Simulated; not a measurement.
**Slab bands of Cd(0001), 11 layers**

Aim: the slab bands of Cd(0001), 11 layers, with their weight on the outer layers.

Main program and level: unnamed code; plane-wave DFT, PBE, built-in PAW, in the first sound run; inputs show where later runs differ.

## 1. The structure

The cell holds 11 atoms: 11 Cd. Cell: a = 2.980 Å, b = 2.980 Å, c = 46.101 Å, α = 90.0°, β = 90.0°, γ = 60.0°. Vacuum lies along c.

## 2. Relaxation

The structure is relaxed first, because levels and dipoles at a surface follow the positions of the outer atoms.

Contents of input.yaml:

```yaml
crystal:
  lattice:
    - [2.98, 0.0, 0.0]
    - [1.49, 2.5807557033, 0.0]
    - [0.0, 0.0, 46.1014]
  atoms:
    - { symbol: Cd, position: [0.0, 0.0, 0.1952218371] }
    - { symbol: Cd, position: [0.6666666667, 0.6666666667, 0.2561774697] }
    - { symbol: Cd, position: [0.0, 0.0, 0.3171331022] }
    - { symbol: Cd, position: [0.6666666667, 0.6666666667, 0.3780887348] }
    - { symbol: Cd, position: [0.0, 0.0, 0.4390443674] }
    - { symbol: Cd, position: [0.6666666667, 0.6666666667, 0.5] }
    - { symbol: Cd, position: [0.0, 0.0, 0.5609556326] }
    - { symbol: Cd, position: [0.6666666667, 0.6666666667, 0.6219112652] }
    - { symbol: Cd, position: [0.0, 0.0, 0.6828668978] }
    - { symbol: Cd, position: [0.6666666667, 0.6666666667, 0.7438225303] }
    - { symbol: Cd, position: [0.0, 0.0, 0.8047781629] }
kpoints:
  mp_grid: { grid: [18, 18, 1] }
hamiltonian:
  xc: pbe
scf:
  occupations: { method: fermi_dirac, width: 0.1 }
  convergence: { dr2_threshold: 1.0e-08 }
efield:
  axis: 3
  dipole_correction: true
  ramp_position: 0.97
  ramp_width: 0.06
relax:
  f_tol: 0.01
  max_steps: 60
  constraints: [{ sites: [3, 4, 5, 6, 7] }]
output:
  write_potential: true
  write_density: true
  volumetric_format: npy
```

The run is started by

```console
dft run input.yaml --threads 4 --pin off --max-ram 12288MiB --backend cpu --events-out ev --progress --plain --runs-dir out
```

Numbers of over 12 decimals in the logs are rounded to 6 here.

The log of the run:

```text
Engine: dft, aarch64-unknown-linux-gnu
Pseudopotentials: kind: paw
Pseudopotential: Cd, paw, valence charge 20, recommended cutoff 420 eV (normal), Cd.paw
Functional definition: PBE
  parameter kappa = 0.804
  parameter beta = 0.066725
  exchange = pbe_x(kappa = kappa, mu = beta*pi^2/3)
  correlation = pbe_c(beta = beta)
Crystal: 11 atoms, lattice volume = 354.550 Å³
Basis set: ecut = 420 eV, 6743 PW (Γ), exchange–correlation on 40×40×640 points (8 copies of the dense FFT grid, shifted against one another)
Bands: 132, of which v1, the nominal top of the filled ones, is band 110 counted from 1 (109 counted from 0)
Symmetry: 6 space group operations
k-points: 37 of 324 (time reversal used)
Non-local potential: Cd, projectors of the file, l = 0: 3, l = 1: 2, l = 2: 2, l = 3: 1
PAW form: soft (Blöchl's): semilocal exchange-correlation on the pseudo side does not see the compensation charge
PAW one-centre angular grid: Cd, 590 points (default); XC on 64 Gauss nodes
Initial density: superposition of atomic densities (neutral atoms: chi_scale 0, normalization atom), corrected by the library's trained network
Initial wavefunctions: pseudopotential atomic-orbital guess
Functional: x = pbe(κ = 0.804, μ = 0.219515), c = pbe(β = 0.066725)
SCF iter   1: F=—  HF=-90798.765079 eV  |F-HF|=—  |Δ(HF+E_count)|=         —  Δρ=1.21e-3  dr2=2.19e-1  ethr=1.77e-3  p=-0.000 e·Å  D=-7.37e-14 V/Å  ΔV_dip=0.00 eV  dr2_dipole=1.70e-8  V_vac-E_F(+/−)=3.86/3.86 eV  ⟨swp⟩=7.0  Hψ=17715  notcnv=0  defer=148
efield: sawtooth ramp at fractional position 0.9700 (set: `efield.ramp_position`, or a place that a band, a saddle search or an elastic batch's reference lends), width 0.0600; the density the first Hamiltonian is built on has a dipole p = -0.000 e·Å; the dipole correction subtracts the counter field D = -7.37e-14 V/Å, which shifts the + side's vacuum level by +0.00 eV against the − side's; the planar-averaged density in the ramp window peaks in size at 3.4e-5 e/Å³
preconditioner: auto → LDOS  [metal: Δε(μ)=0.051 eV  Ē_g=12.683 eV  σ=0.100 eV  W_gap=0.13  n_scr=90 (ndim 8)  ℏωp=22.7 eV  f_vac=0.323  D(μ)=2.74/eV (n_scr^D=16)  β→1.0]
SCF iter   2: F=—  HF=-90798.750049 eV  |F-HF|=—  |Δ(HF+E_count)|=   1.50e-2  Δρ=8.78e-4  dr2=3.19e-3  ethr=9.97e-5  p=0.000 e·Å  D=4.37e-6 V/Å  ΔV_dip=-0.00 eV  dr2_dipole=5.06e-9  V_vac-E_F(+/−)=3.85/3.85 eV  ⟨swp⟩=2.0  Hψ=7957  notcnv=0  defer=214
SCF iter   3: F=—  HF=-90798.749970 eV  |F-HF|=—  |Δ(HF+E_count)|=   7.92e-5  Δρ=8.22e-4  dr2=2.48e-3  ethr=1.45e-6  p=-0.000 e·Å  D=-6.11e-7 V/Å  ΔV_dip=0.00 eV  dr2_dipole=3.35e-10  V_vac-E_F(+/−)=3.84/3.84 eV  ⟨swp⟩=2.2  Hψ=8488  notcnv=0  defer=214
SCF iter   4: F=—  HF=-90798.749297 eV  |F-HF|=—  |Δ(HF+E_count)|=   6.73e-4  Δρ=8.66e-5  dr2=2.47e-5  ethr=1.13e-6  p=0.000 e·Å  D=5.23e-7 V/Å  ΔV_dip=-0.00 eV  dr2_dipole=2.64e-11  V_vac-E_F(+/−)=3.84/3.84 eV  ⟨swp⟩=2.0  Hψ=8369  notcnv=0  defer=214
SCF iter   5: F=—  HF=-90798.749278 eV  |F-HF|=—  |Δ(HF+E_count)|=   1.87e-5  Δρ=1.91e-5  dr2=1.16e-6  ethr=1.12e-8  p=0.000 e·Å  D=2.36e-7 V/Å  ΔV_dip=-0.00 eV  dr2_dipole=2.59e-12  V_vac-E_F(+/−)=3.84/3.84 eV  ⟨swp⟩=2.4  Hψ=8449  notcnv=0  defer=214
SCF iter   6: F=—  HF=-90798.749515 eV  |F-HF|=—  |Δ(HF+E_count)|=   2.37e-4  Δρ=5.39e-6  dr2=1.69e-7  ethr=5.26e-10  p=0.000 e·Å  D=6.90e-8 V/Å  ΔV_dip=-0.00 eV  dr2_dipole=9.75e-13  V_vac-E_F(+/−)=3.84/3.84 eV  ⟨swp⟩=2.5  Hψ=7591  notcnv=0  defer=214
SCF iter   7: F=—  HF=-90798.749515 eV  |F-HF|=—  |Δ(HF+E_count)|=   5.50e-8  Δρ=1.56e-6  dr2=1.10e-8  ethr=7.70e-11  p=0.000 e·Å  D=2.29e-8 V/Å  ΔV_dip=-0.00 eV  dr2_dipole=3.22e-12  V_vac-E_F(+/−)=3.84/3.84 eV  ⟨swp⟩=2.0  Hψ=7848  notcnv=0  defer=214
SCF iter   8: F=-90798.749515 eV  HF=-90798.749515 eV  |F-HF|=2.18e-10  |Δ(HF+E_count)|=   5.85e-9  Δρ=5.30e-7  dr2=1.04e-9  ethr=4.55e-12  p=0.000 e·Å  D=2.95e-9 V/Å  ΔV_dip=-0.00 eV  dr2_dipole=3.02e-13  V_vac-E_F(+/−)=3.84/3.84 eV  ⟨swp⟩=8.0  Hψ=26340  notcnv=0
SCF 1 converged in 8 iterations: F = -90798.749515 eV  dr2 = 1.04e-9
  greatest PAW one-centre occupation: 1.000 electrons in one spin orbital (limit 2), on the Cd atom at site 1 (counted from 0), in its partial waves of l = 0
relax step   1: F+E_penalty+E_count = -90798.74951508 eV  Δ(F+E_penalty+E_count) = +0.000e0 eV  max|allowed force component| = 1.034e-1 eV/Å  Δτ_max = 0.0000 Å  (8 SCF iters, accepted)
Initial density: handed on by an earlier stage of this run
Initial wavefunctions: those handed on with the density
iter 1 solved again at ethr=1.39e-5 eV; its pass at ethr=3.10e-3 eV (dr2=3.06e-2 eV) is discarded
SCF iter   1: F=—  HF=-90798.776584 eV  |F-HF|=—  |Δ(HF+E_count)|=         —  Δρ=2.87e-3  dr2=2.81e-2  ethr=1.39e-5  p=0.000 e·Å  D=2.95e-9 V/Å  ΔV_dip=-0.00 eV  dr2_dipole=6.80e-13  V_vac-E_F(+/−)=3.85/3.85 eV  ⟨swp⟩=2.1  Hψ=18725  notcnv=0  defer=256
efield: sawtooth ramp at fractional position 0.9700 (set: `efield.ramp_position`, or a place that a band, a saddle search or an elastic batch's reference lends), width 0.0600; the density the first Hamiltonian is built on has a dipole p = 0.000 e·Å; the dipole correction subtracts the counter field D = 2.95e-9 V/Å, which shifts the + side's vacuum level by -0.00 eV against the − side's; the planar-averaged density in the ramp window peaks in size at 2.0e-7 e/Å³
preconditioner: auto → LDOS  [metal: Δε(μ)=0.022 eV  Ē_g=12.656 eV  σ=0.100 eV  W_gap=0.06  n_scr=90 (ndim 8)  ℏωp=22.7 eV  f_vac=0.314  D(μ)=2.71/eV (n_scr^D=16)  β→1.0]
SCF iter   2: F=—  HF=-90798.781645 eV  |F-HF|=—  |Δ(HF+E_count)|=   5.06e-3  Δρ=1.52e-3  dr2=2.28e-2  ethr=1.28e-5  p=0.000 e·Å  D=2.15e-8 V/Å  ΔV_dip=-0.00 eV  dr2_dipole=7.07e-13  V_vac-E_F(+/−)=3.79/3.79 eV  ⟨swp⟩=2.0  Hψ=7521  notcnv=0  defer=256
SCF iter   3: F=—  HF=-90798.778230 eV  |F-HF|=—  |Δ(HF+E_count)|=   3.42e-3  Δρ=3.31e-4  dr2=4.98e-4  ethr=1.03e-5  p=0.000 e·Å  D=1.53e-8 V/Å  ΔV_dip=-0.00 eV  dr2_dipole=1.71e-12  V_vac-E_F(+/−)=3.82/3.82 eV  ⟨swp⟩=2.0  Hψ=6921  notcnv=0  defer=256
SCF iter   4: F=—  HF=-90798.778344 eV  |F-HF|=—  |Δ(HF+E_count)|=   1.14e-4  Δρ=1.58e-4  dr2=1.08e-4  ethr=2.26e-7  p=0.000 e·Å  D=9.37e-9 V/Å  ΔV_dip=-0.00 eV  dr2_dipole=7.05e-14  V_vac-E_F(+/−)=3.81/3.81 eV  ⟨swp⟩=2.1  Hψ=7317  notcnv=0  defer=256
SCF iter   5: F=—  HF=-90798.778307 eV  |F-HF|=—  |Δ(HF+E_count)|=   3.63e-5  Δρ=4.50e-5  dr2=1.04e-5  ethr=4.89e-8  p=-0.000 e·Å  D=-1.74e-8 V/Å  ΔV_dip=0.00 eV  dr2_dipole=6.11e-12  V_vac-E_F(+/−)=3.82/3.82 eV  ⟨swp⟩=2.0  Hψ=8182  notcnv=0  defer=256
[...]
SCF iter   5: F=—  HF=-90798.786681 eV  |F-HF|=—  |Δ(HF+E_count)|=   8.00e-6  Δρ=4.52e-5  dr2=8.63e-6  ethr=4.63e-8  p=0.000 e·Å  D=7.78e-9 V/Å  ΔV_dip=-0.00 eV  dr2_dipole=1.69e-15  V_vac-E_F(+/−)=3.81/3.81 eV  ⟨swp⟩=2.0  Hψ=7966  notcnv=0  defer=314
SCF iter   6: F=—  HF=-90798.786892 eV  |F-HF|=—  |Δ(HF+E_count)|=   2.11e-4  Δρ=7.46e-6  dr2=1.14e-7  ethr=3.92e-9  p=0.000 e·Å  D=7.49e-9 V/Å  ΔV_dip=-0.00 eV  dr2_dipole=2.71e-12  V_vac-E_F(+/−)=3.81/3.81 eV  ⟨swp⟩=2.5  Hψ=7491  notcnv=0  defer=313
SCF iter   7: F=—  HF=-90798.786892 eV  |F-HF|=—  |Δ(HF+E_count)|=   1.68e-7  Δρ=2.56e-6  dr2=2.31e-8  ethr=5.20e-11  p=-0.000 e·Å  D=-1.23e-8 V/Å  ΔV_dip=0.00 eV  dr2_dipole=1.24e-12  V_vac-E_F(+/−)=3.81/3.81 eV  ⟨swp⟩=2.5  Hψ=8205  notcnv=0  defer=313
SCF iter   8: F=-90798.786892 eV  HF=-90798.786892 eV  |F-HF|=3.78e-10  |Δ(HF+E_count)|=   2.05e-8  Δρ=4.44e-7  dr2=8.91e-10  ethr=4.55e-12  p=-0.000 e·Å  D=-4.72e-9 V/Å  ΔV_dip=0.00 eV  dr2_dipole=3.30e-13  V_vac-E_F(+/−)=3.81/3.81 eV  ⟨swp⟩=8.1  Hψ=27530  notcnv=0
SCF 3 converged in 8 iterations: F = -90798.786892 eV  dr2 = 8.91e-10
relax step   3: F+E_penalty+E_count = -90798.78689214 eV  Δ(F+E_penalty+E_count) = -8.325e-3 eV  max|allowed force component| = 1.195e-2 eV/Å  Δτ_max = 0.1562 Å  (8 SCF iters, accepted)
SCF iter   1: F=—  HF=-90798.786851 eV  |F-HF|=—  |Δ(HF+E_count)|=         —  Δρ=3.12e-4  dr2=3.83e-4  ethr=1.56e-6  p=-0.000 e·Å  D=-4.72e-9 V/Å  ΔV_dip=0.00 eV  dr2_dipole=8.60e-14  V_vac-E_F(+/−)=3.82/3.82 eV  ⟨swp⟩=4.9  Hψ=10585  notcnv=0  defer=331
efield: sawtooth ramp at fractional position 0.9700 (set: `efield.ramp_position`, or a place that a band, a saddle search or an elastic batch's reference lends), width 0.0600; the density the first Hamiltonian is built on has a dipole p = -0.000 e·Å; the dipole correction subtracts the counter field D = -4.72e-9 V/Å, which shifts the + side's vacuum level by +0.00 eV against the − side's; the planar-averaged density in the ramp window peaks in size at 3.1e-7 e/Å³
preconditioner: auto → LDOS  [metal: Δε(μ)=0.022 eV  Ē_g=12.614 eV  σ=0.100 eV  W_gap=0.06  n_scr=90 (ndim 8)  ℏωp=22.7 eV  f_vac=0.306  D(μ)=2.69/eV (n_scr^D=16)  β→1.0]
SCF iter   2: F=—  HF=-90798.786863 eV  |F-HF|=—  |Δ(HF+E_count)|=   1.18e-5  Δρ=1.59e-4  dr2=2.26e-4  ethr=1.74e-7  p=-0.000 e·Å  D=-5.11e-8 V/Å  ΔV_dip=0.00 eV  dr2_dipole=2.35e-12  V_vac-E_F(+/−)=3.80/3.80 eV  ⟨swp⟩=2.0  Hψ=8021  notcnv=0  defer=331
SCF iter   3: F=—  HF=-90798.786817 eV  |F-HF|=—  |Δ(HF+E_count)|=   4.66e-5  Δρ=4.75e-5  dr2=8.77e-6  ethr=1.03e-7  p=-0.000 e·Å  D=-4.21e-8 V/Å  ΔV_dip=0.00 eV  dr2_dipole=6.42e-13  V_vac-E_F(+/−)=3.81/3.81 eV  ⟨swp⟩=2.0  Hψ=6811  notcnv=0  defer=331
SCF iter   4: F=—  HF=-90798.787093 eV  |F-HF|=—  |Δ(HF+E_count)|=   2.77e-4  Δρ=2.22e-5  dr2=1.95e-6  ethr=3.99e-9  p=0.000 e·Å  D=6.15e-9 V/Å  ΔV_dip=-0.00 eV  dr2_dipole=4.97e-13  V_vac-E_F(+/−)=3.81/3.81 eV  ⟨swp⟩=2.9  Hψ=8799  notcnv=0  defer=331
SCF iter   5: F=—  HF=-90798.787093 eV  |F-HF|=—  |Δ(HF+E_count)|=   3.29e-7  Δρ=4.60e-6  dr2=1.66e-7  ethr=8.89e-10  p=-0.000 e·Å  D=-2.42e-9 V/Å  ΔV_dip=0.00 eV  dr2_dipole=2.32e-13  V_vac-E_F(+/−)=3.81/3.81 eV  ⟨swp⟩=2.1  Hψ=8298  notcnv=0  defer=331
SCF iter   6: F=-90798.787093 eV  HF=-90798.787093 eV  |F-HF|=3.36e-9  |Δ(HF+E_count)|=   2.09e-8  Δρ=1.05e-6  dr2=5.88e-9  ethr=4.55e-12  p=0.000 e·Å  D=1.52e-9 V/Å  ΔV_dip=-0.00 eV  dr2_dipole=1.72e-14  V_vac-E_F(+/−)=3.81/3.81 eV  ⟨swp⟩=7.0  Hψ=31364  notcnv=0
SCF 4 converged in 6 iterations: F = -90798.787093 eV  dr2 = 5.88e-9
relax step   4: F+E_penalty+E_count = -90798.78709294 eV  Δ(F+E_penalty+E_count) = -2.008e-4 eV  max|allowed force component| = 6.400e-3 eV/Å  Δτ_max = 0.0238 Å  (6 SCF iters, accepted)
NSCF: frozen V_eff on 37 k-points
the band table was solved once a step of the walk had ended and its energy, with any forces and stress, was formed, with the checks that follow a solve (22449 applications of the Hamiltonian). They found nothing against the state; the energy, forces and stress were not computed again (output.eigenvalues in the input reference)
WARN: The output density's exchange-correlation potential varies sharply where the density is thin. Do not read a vacuum level from v_tot or v_xc, or from such a field of the output density. On a cell that repeats whose density bears no net charge and no dipole along the vacuum's axis use v_es (v_loc + v_h of the components); under efield.dipole_correction with no amplitude use v_es + v_field, which holds any externa [...]
SCF converged after 6 iterations
Free energy (F): -90798.787093 eV
Harris-Foulkes:  -90798.787093 eV  (|F-HF|=3.36e-9)
Internal energy: -90798.696943 eV  (E = F + TS)
E sigma→0 (E₀):  -90798.742018 eV
Entropy (-TS):   -0.090150 eV (-8.195 meV/atom)
Fermi energy:    8.580189 eV
Dipole field:    D = 0.000000 V/Å  (p = 0.000000 e·Å, saw-weighted, corrected)
Work function:   Φ+ = 3.8081 eV   Φ− = 3.8081 eV
Levels:          The Fermi level and band energies are counted from a zero that moves with the ramp; work functions are not
--- Per-component energies (eV) ---
  E_band       = -5671.774419
  E_kinetic    = 5552.102650
  E_local      = -473032.336502  (includes V_loc(G=0)·N_el)
  E_nonlocal   = 351.733206
  E_hartree    = 234909.876544
  E_xc         = -1948.601461
  E_vxc        = -2444.139460  (∫ρ·V_xc dr)
  E_paw        = -44901.220941  (= ΣΔE_a)
  E_vpaw       = -5918.928450  (= ΣTr[D̂ρ^β])
  E_aug_tail   = 0.000156  (compensation charges beyond the density's cutoff)
  E_efield     = 0.000000  (sawtooth field / dipole correction)
  E_vefield    = 0.000000  (∫n·V_field dr)
  E_ewald      = 188269.749406
  E_smearing   = -0.090150  (= −TS)
  E_closure    = -0.000000  (closes the sum)
  Σ components = -90798.787093   (vs F -90798.787093, Δ=0.00e0)
--- Forces (eV/Å), atoms counted from 1 ---
  atom   1  Cd     0.00000000    -0.00000000     0.00250753
  atom   2  Cd    -0.00000000     0.00000000    -0.00640009
  atom   3  Cd     0.00000000    -0.00000000     0.00472901
  atom   4  Cd    -0.00000000     0.00000000    -0.12819513
  atom   5  Cd     0.00000000    -0.00000000     0.01044155
  atom   6  Cd    -0.00000000     0.00000000     0.00000004
  atom   7  Cd     0.00000000    -0.00000000    -0.01044160
  atom   8  Cd    -0.00000000     0.00000000     0.12819508
  atom   9  Cd     0.00000000    -0.00000000    -0.00472913
  atom  10  Cd    -0.00000000     0.00000000     0.00640014
  atom  11  Cd     0.00000000    -0.00000000    -0.00250756
  max |Σ_I F_I| component: 1.36e-7 eV/Å
--- Band table (eV; the first three rows and the last of 37) ---
  k-point 0: bands = [... 106 lower, 2.6250, 3.3347, 3.9929, 4.8655, 5.9299, 6.8812, 7.7719, 8.8572, ... 18 higher]
  k-point 1: bands = [... 106 lower, 2.7061, 3.4117, 4.0655, 4.9258, 6.0391, 6.9703, 7.8573, 8.9372, ... 18 higher]
  k-point 2: bands = [... 106 lower, 2.9415, 3.6366, 4.2779, 5.1054, 6.3584, 7.2363, 8.1116, 9.1755, ... 18 higher]
  k-point 36: bands = [... 106 lower, 9.2964, 9.3081, 9.3596, 9.5521, 9.5729, 9.7826, 9.7918, 9.9666, ... 18 higher]
--- Relaxed structure (4 steps of the walk, 4 accepted, 0 SCFs on fresh bases) ---
  F+E_penalty+E_count = -90798.78709294 eV   max|allowed force component| = 6.400e-3 eV/Å
  atoms:
    - { symbol: Cd, position: [0, 0, 0.187153] }
    - { symbol: Cd, position: [0.666667, 0.666667, 0.250641] }
    - { symbol: Cd, position: [0, 0, 0.313477] }
    - { symbol: Cd, position: [0.666667, 0.666667, 0.378089] }
    - { symbol: Cd, position: [0.0, 0.0, 0.439044] }
    - { symbol: Cd, position: [0.666667, 0.666667, 0.500000] }
    - { symbol: Cd, position: [0.0, 0.0, 0.560956] }
    - { symbol: Cd, position: [0.666667, 0.666667, 0.621911] }
    - { symbol: Cd, position: [0, 0, 0.686523] }
    - { symbol: Cd, position: [0.666667, 0.666667, 0.749359] }
    - { symbol: Cd, position: [0, 0, 0.812847] }
```

It took 2.9 min on 4 threads of Arm Neoverse V2, shared host; peak memory 1.9 GiB.

Step by step:

```tsv
step	energy less that of the first step (eV)	largest force component (eV/Å)
1	0.0000	0.1034
2	-0.0291	0.0323
3	-0.0374	0.0119
4	-0.0376	0.0064
```

The run keeps the 6 symmetry operations that it works with, so distortions that break them were not tested.

The atoms that moved most (Å):

```tsv
atom	dx	dy	dz	length
Cd1	0.000	0.000	-0.372	0.372
Cd11	0.000	0.000	0.372	0.372
Cd2	0.000	0.000	-0.255	0.255
Cd10	0.000	0.000	0.255	0.255
Cd9	0.000	0.000	0.169	0.169
Cd3	0.000	0.000	-0.169	0.169
```

This step gave:

| Item | Value |
| --- | --- |
| energy at zero smearing | -90798.7420 eV |
| work function, upper face | 3.808 eV |

The relaxation took 4 steps and lowered the energy by 0.038 eV; the largest force on the free atoms ends at 0.0064 eV/Å.

The work function of the upper face is 3.81 eV.

[end of part 1 of 3]

[Logs are printed without paths, hosts, clocks, repeated set-up lines and the standing remarks that a program may print on its own settings, such as how far it seeks lower states.]

[Hosts, paths, dates, database ids (printed as entryN), source tags and the programs' standing remarks are cut or masked in the printed files.]

[Maps of the electrostatic potential energy from the program leave out the sawtooth potential of an applied field or a dipole correction, so their vacuum need not be flat; planar profiles and work functions include it.]
